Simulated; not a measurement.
## SiBi (built on the sites of a database entry of SnSb): vibrational entropy S against temperature, fitted and tested on a withheld row

System: SiBi (built on the sites of a database entry of SnSb), 1 Si and 1 Bi in the cell, space group Fm-3m. Cell as run: a = 4.100, b = 4.100, c = 4.100 Å, angles 60.0, 60.0, 60.0°, 2 atoms. From the study “SiBi (built on the sites of a database entry of SnSb): from the cell to its phonons”.

Method: DFT PBEsol, scalar-relativistic, plane waves, PAW. Settings shared by all rows: cutoff 420 eV, 12×12×12 k-mesh, 4×4×4 q-mesh, Methfessel-Paxton occupations, smearing width 0.15 eV. The program's warnings: eigensolver not converged. The phonon runs are without spin polarisation, although the cell has an odd electron count. Spin-orbit coupling is left out, which can matter for the heavy elements here. A phonon run warned that its eigensolver left some bands unconverged in a pass. The starting cell was built on a prototype and not taken from a measurement, so the phase need not exist. These are harmonic frequencies at zero temperature: anharmonic shifts, linewidths and thermal expansion are left out.

Harmonic thermodynamic functions per atom, from the density of states. Interpolated from a 4×4×4 q mesh.

Computed values, one withheld:

```csv
temperature (K),vibrational entropy S (J/mol-atom/K)
0,0.00
50,7.78
100,18.25
200,32.90
300,42.45
400,49.42
500,54.89
600,?
700,63.20
800,66.51
900,69.43
1000,72.05
```

Q: What vibrational entropy S should the row at temperature = 600 K hold? Fit a suitable law to the other rows.

**Law.** At high temperature the harmonic entropy is S = 3R [ln(T/θ₀) + 1] + b/T², with kθ₀ the geometric mean of ħω, so S − 3R ln T is a straight line in 1/T² (3R = 24.943 J/(mol K), T in K). Only rows from 300 K up are used. In symbols, S − 3R ln T = c0 + c1 (10⁴/T²), with vibrational entropy S in J/mol-atom/K.

**Fit.** Least squares on 7 rows: the means are 0.0388556 for 10⁴/T² and -100.129 for S − 3R ln T; the sums about the means are Sxx = 0.00819644 and Sxy = 0.0349561. So c1 = Sxy/Sxx = 4.2648 and c0 = -100.129 − c1 × 0.0388556 = -100.295.

```
temperature (K)    10⁴/T²  S − 3R ln T  computed     fit  computed − fit
            300   0.11111     -99.8217     42.45  42.451          -0.001
            400    0.0625    -100.0275     49.42  49.419           0.001
            500      0.04    -100.1235     54.89  54.889           0.001
            700  0.020408    -100.2062     63.20  63.198           0.002
            800  0.015625    -100.2269     66.51  66.509           0.001
            900  0.012346    -100.2449     69.43  69.433          -0.003
           1000      0.01    -100.2529     72.05  72.051          -0.001
```

The intercept is 3R (1 − ln θ₀), so θ₀ = exp(1 − c0/3R) = 152 K, or 105 cm⁻¹.

**Prediction.** At temperature = 600 K, 10⁴/T² = 0.027778, the fit gives S − 3R ln T = -100.1765, so the law predicts 59.385 J/mol-atom/K. The computed value is 59.38 J/mol-atom/K, within one unit of its last digit of the prediction. The row lies between fitted rows, so this is an interpolation.

Cost of the run (DFPT phonons, PBEsol, SiBi, 2 atoms, k-mesh 12×12×12, cutoff 420 eV, q-mesh 4×4×4): 4.3 min of wall time on 4 threads of Arm Neoverse V1, shared host.

[Logs are printed without paths, hosts, clocks, repeated set-up lines and the standing remarks that a program may print on its own settings, such as how far it seeks lower states.]

[Hosts, paths, dates, database ids (printed as entryN), source tags and the programs' standing remarks are cut or masked in the printed files.]
